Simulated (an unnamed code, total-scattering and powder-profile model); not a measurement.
# A powder scan of CdSi2GeRu

Simulated profile: kinematic lines, pseudo-Voigt shape with a Gaussian part from the instrument and a Lorentzian part 0.9λ/(D cos θ) + 4ε tan θ from the sample; no absorption or asymmetry.

Set-up: Cu Kα1+Kα2 X-rays, λ = 1.5406 Å (Kα1); 10° to 70° in steps of 0.02°; instrument width H² = U tan²θ + V tan θ + W with U = 0.022, V = -0.00386, W = 0.00601 deg²; strongest peak 3000 counts, Poisson noise, background 1 % of it at low angle. The phase is pure CdSi2GeRu. A made-up structure: cell and coordinates come from a PBEsol relaxation of a made-up starting structure. Peaks picked from the smoothed scan:

```
2θ (°)  height  FWHM (°)
15.580    49.7     0.094
24.661     2.6     0.131
31.442     3.1     0.136
33.334   100.0     0.159
36.940    49.4     0.157
46.467    49.4     0.174
47.779    30.7     0.195
50.560     4.5     0.155
58.296     1.1     0.171
59.507    15.8     0.129
62.074     2.8     0.281
65.626     1.7     0.164
68.858    14.9     0.136
69.057     7.7     0.065
69.874     6.2     0.091
```

Picked widths are read at half the prominence, so those of peaks with close neighbours or at the end of the range are artefacts. Some picked peaks are Kα2 partners.

**Task.** Index the well-separated peaks and refine the cell.

On tetragonal axes (1/d² = (h² + k²)/a² + l²/c²) the peaks free of neighbours at other d are 15.580° = 002, 24.661° = 101, 31.442° = 004, 36.940° = 112, 50.560° = 202, 58.296° = 204, 59.507° = 213, 62.074° = 107, 65.626° = 008, 68.858° = 215. Least squares on the picked positions gives a = 3.8046 Å, c = 11.3719 Å, r.m.s. 0.0078° in 2θ. The other picked peaks are weak, overlap or lie at the end of the range, and are left out of the fit.

The simulation used a = 3.8042 Å, c = 11.3739 Å in I4mm, with microstrain 0.0002; 19 lines above 0.2 % of the strongest lie in the range and 15 maxima were picked. The fitted edges miss the true ones by up to 0.0021 Å.

All indices obey h+k+l=2n, so the lattice is body-centred (I). The space group sets no further condition on zones or rows. Absences alone leave I4, I-4, I4/m, I422, I4mm, I-4m2, I-42m and I4/mmm; intensities must choose among them.

Measured cost: 66 s on 4 threads of Arm Neoverse V1, shared host (unnamed code, cell relaxation, PBEsol, CdSi2GeRu, 5 atoms, k-mesh 9×9×9, cutoff 420 eV).

[Logs are printed without paths, hosts, clocks, repeated set-up lines and the standing remarks that a program may print on its own settings, such as how far it seeks lower states.]

[A formula made up here can match a known compound.]
